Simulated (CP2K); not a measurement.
# Near-edge X-ray absorption of sulfur dioxide by TDDFT, part 2 of 2

Aim: the absorption lines of gas-phase sulfur dioxide (O K edge), atom by atom, and how they depend on functional, basis and the core-level correction.

CP2K 2026.2; core excitations of sulfur dioxide by linear-response TDDFT with core-valence separation.

So far. Step 2 (Relaxing the start structure): The optimisation converged. Bond lengths (Å): O1–S2 1.454, S2–O3 1.454. Step 4 (GW2X correction, O K edge): Against PBEh(45%) in aug-cc-pVTZ, the leading line moves by +2.24 eV, to 528.16 eV.

**5. Another functional, O K edge**

Level of this step: core excitations by linear-response TDDFT with core-valence separation, all-electron GAPW, BHandHLYP (CP2K).

Changed: functional from PBEh(45%) to BHandHLYP.

run.inp reads:

```
&GLOBAL
  PROJECT mol
  RUN_TYPE ENERGY
  PRINT_LEVEL LOW
  PREFERRED_DIAG_LIBRARY SCALAPACK
&END GLOBAL
&FORCE_EVAL
  &DFT
    BASIS_SET_FILE_NAME EMSL_BASIS_SETS
    POTENTIAL_FILE_NAME POTENTIAL
    AUTO_BASIS RI_XAS MEDIUM
    CHARGE 0
    &MGRID
      CUTOFF 300
      REL_CUTOFF 50
      NGRIDS 5
    &END MGRID
    &QS
      METHOD GAPW
    &END QS
    &POISSON
      PERIODIC NONE
      PSOLVER WAVELET
    &END POISSON
    &SCF
      SCF_GUESS ATOMIC
      EPS_SCF 1.0E-07
      MAX_SCF 60
    &END SCF
    &XC
      &XC_FUNCTIONAL
        &HYB_GGA_XC_BHANDHLYP
        &END HYB_GGA_XC_BHANDHLYP
      &END XC_FUNCTIONAL
      &HF
        FRACTION 0.5
        &MEMORY
          MAX_MEMORY 3600
        &END MEMORY
      &END HF
    &END XC
    &XAS_TDP
      &DONOR_STATES
        DEFINE_EXCITED BY_INDEX
        ATOM_LIST 1
        STATE_TYPES 1s
        N_SEARCH 7
        LOCALIZE
      &END DONOR_STATES
      TAMM_DANCOFF T
      N_EXCITED 30
      GRID O 150 200
      &KERNEL
        RI_REGION 3
        &XC_FUNCTIONAL
          &HYB_GGA_XC_BHANDHLYP
          &END HYB_GGA_XC_BHANDHLYP
        &END XC_FUNCTIONAL
        &EXACT_EXCHANGE
          FRACTION 0.5
        &END EXACT_EXCHANGE
      &END KERNEL
    &END XAS_TDP
    &LOCALIZE
    &END LOCALIZE
  &END DFT
  &SUBSYS
    &CELL
      ABC 11 11 11
      PERIODIC NONE
    &END CELL
    &TOPOLOGY
      &CENTER_COORDINATES
      &END CENTER_COORDINATES
    &END TOPOLOGY
    &COORD
      O     1.259406   -0.000000    0.242457
      S    -0.000001   -0.000000   -0.484920
      O    -1.259405    0.000000    0.242463
    &END COORD
    &KIND O
      BASIS_SET aug-cc-pVTZ
      POTENTIAL ALL
    &END KIND
    &KIND S
      BASIS_SET aug-cc-pVTZ
      POTENTIAL ALL
    &END KIND
  &END SUBSYS
&END FORCE_EVAL
```

Started as:

```bash
$ OMP_NUM_THREADS=2 cp2k.psmp -i run.inp -o run.out
```

Numbers of over 12 decimals in the logs are rounded to 6 here.

Output:

```text
 [... SCF ...]
 Total energy:                                              -548.606348
 [...]
  # Start of calculations for donor state of type 1s for atom   1 of kind O
    The following localized MO(s) have been associated with the donor state(s)
    based on the overlap with the components of a minimal STO basis:
                                             Spin   MO index     overlap(sum)
                                                1          2          0.99880
    The next best overlap for spin 1 is 0.00000 for MO with index    1
    Mulliken population analysis retricted to the associated MO(s) yields:
                                                  Spin  MO index     charge
                                                     1         2      0.999
    Calculations done:
    First singlet XAS excitation energy (eV):                528.416568
  !===========================================================================!
  !     End of TDDFPT driven X-rays absorption spectroscopy calculations      !
  !===========================================================================!
 ENERGY| Total FORCE_EVAL ( QS ) energy [hartree]           -548.606348
```

The job ended after 28 s (2 threads of Arm Neoverse V2, shared host; peak memory 1.6 GiB; 48 s of CPU time).

Against PBEh(45%) in aug-cc-pVTZ, the leading line moves by +2.50 eV, to 528.42 eV; the strength of O1's goes from 0.0376 to 0.0399. The next line of O1 over the strength cut lies 5.27 eV higher, against 5.22.

**6. Another functional, O K edge**

Changed: functional from PBEh(45%) to PBEh(60%).

run.inp reads:

```
&GLOBAL
  PROJECT mol
  RUN_TYPE ENERGY
  PRINT_LEVEL LOW
  PREFERRED_DIAG_LIBRARY SCALAPACK
&END GLOBAL
&FORCE_EVAL
  &DFT
    BASIS_SET_FILE_NAME EMSL_BASIS_SETS
    POTENTIAL_FILE_NAME POTENTIAL
    AUTO_BASIS RI_XAS MEDIUM
    CHARGE 0
    &MGRID
      CUTOFF 300
      REL_CUTOFF 50
      NGRIDS 5
    &END MGRID
    &QS
      METHOD GAPW
    &END QS
    &POISSON
      PERIODIC NONE
      PSOLVER WAVELET
    &END POISSON
    &SCF
      SCF_GUESS ATOMIC
      EPS_SCF 1.0E-07
      MAX_SCF 60
    &END SCF
    &XC
      &XC_FUNCTIONAL
        &HYB_GGA_XC_PBEH
          _BETA 0.60
        &END HYB_GGA_XC_PBEH
      &END XC_FUNCTIONAL
      &HF
        FRACTION 0.6
        &MEMORY
          MAX_MEMORY 3600
        &END MEMORY
      &END HF
    &END XC
    &XAS_TDP
      &DONOR_STATES
        DEFINE_EXCITED BY_INDEX
        ATOM_LIST 1
        STATE_TYPES 1s
        N_SEARCH 7
        LOCALIZE
      &END DONOR_STATES
      TAMM_DANCOFF T
      N_EXCITED 30
      GRID O 150 200
      &KERNEL
        RI_REGION 3
        &XC_FUNCTIONAL
          &HYB_GGA_XC_PBEH
            _BETA 0.60
          &END HYB_GGA_XC_PBEH
        &END XC_FUNCTIONAL
        &EXACT_EXCHANGE
          FRACTION 0.6
        &END EXACT_EXCHANGE
      &END KERNEL
    &END XAS_TDP
    &LOCALIZE
    &END LOCALIZE
  &END DFT
  &SUBSYS
    &CELL
      ABC 11 11 11
      PERIODIC NONE
    &END CELL
    &TOPOLOGY
      &CENTER_COORDINATES
      &END CENTER_COORDINATES
    &END TOPOLOGY
    &COORD
      O     1.259406   -0.000000    0.242457
      S    -0.000001   -0.000000   -0.484920
      O    -1.259405    0.000000    0.242463
    &END COORD
    &KIND O
      BASIS_SET aug-cc-pVTZ
      POTENTIAL ALL
    &END KIND
    &KIND S
      BASIS_SET aug-cc-pVTZ
      POTENTIAL ALL
    &END KIND
  &END SUBSYS
&END FORCE_EVAL
```

Output:

```text
 [... SCF ...]
 Total energy:                                              -548.421111
 [...]
  # Start of calculations for donor state of type 1s for atom   1 of kind O
    The following localized MO(s) have been associated with the donor state(s)
    based on the overlap with the components of a minimal STO basis:
                                             Spin   MO index     overlap(sum)
                                                1          2          0.99894
    The next best overlap for spin 1 is 0.00000 for MO with index    1
    Mulliken population analysis retricted to the associated MO(s) yields:
                                                  Spin  MO index     charge
                                                     1         2      0.999
    Calculations done:
    First singlet XAS excitation energy (eV):                531.787114
  !===========================================================================!
  !     End of TDDFPT driven X-rays absorption spectroscopy calculations      !
  !===========================================================================!
 ENERGY| Total FORCE_EVAL ( QS ) energy [hartree]           -548.421111
```

Run time: 28 s. Hardware: 2 threads; peak memory 1.6 GiB; 47 s of CPU time.

Against PBEh(45%) in aug-cc-pVTZ, the leading line moves by +5.87 eV, to 531.79 eV; the strength of O1's goes from 0.0376 to 0.0436. The next line of O1 over the strength cut lies 5.47 eV higher, against 5.22.

**7. The O K edge level by level**

```csv
level,exact exchange (%),O1 (eV)
PBEh(45%),45,525.92
BHandHLYP,50,528.42
PBEh(60%),60,531.79
PBEh(45%) + GW2X,45,528.16
```

Leading lines.

**8. Outcome**

| Item | Value |
| --- | --- |
| O 1s ionisation energy, PBEh(45%) + GW2X | O1 536.82 eV |
| O K edge, leading lines, PBEh(45%) + GW2X | O1 528.16 eV |

In words: At the O K edge the leading line of O1 moves from 525.9 eV (PBEh(45%)) to 531.8 eV (PBEh(60%)); with GW2X it lies at 528.2 eV (PBEh(45%)). Runs at the S K edge aren't shown: these contracted bases don't describe a second-row 1s level, and GW2X moved it by tens of eV. Lines are vertical, at one geometry, with no vibrational structure. GW2X ionisation energies and lines can be off by 1 to 2 eV either way, and a good line position may hide errors that cancel. These values hold no scalar relativity, about 0.4 eV for O 1s. Rydberg lines, and the discretised continuum above threshold, depend on the basis and the box.

[Banner, clock and machine lines of the logs are left out without a mark of their own.]

[Logs are printed without paths, hosts, clocks, repeated set-up lines and the standing remarks that a program may print on its own settings, such as how far it seeks lower states.]

[Hosts, paths, dates, database ids (printed as entryN), source tags and the programs' standing remarks are cut or masked in the printed files.]
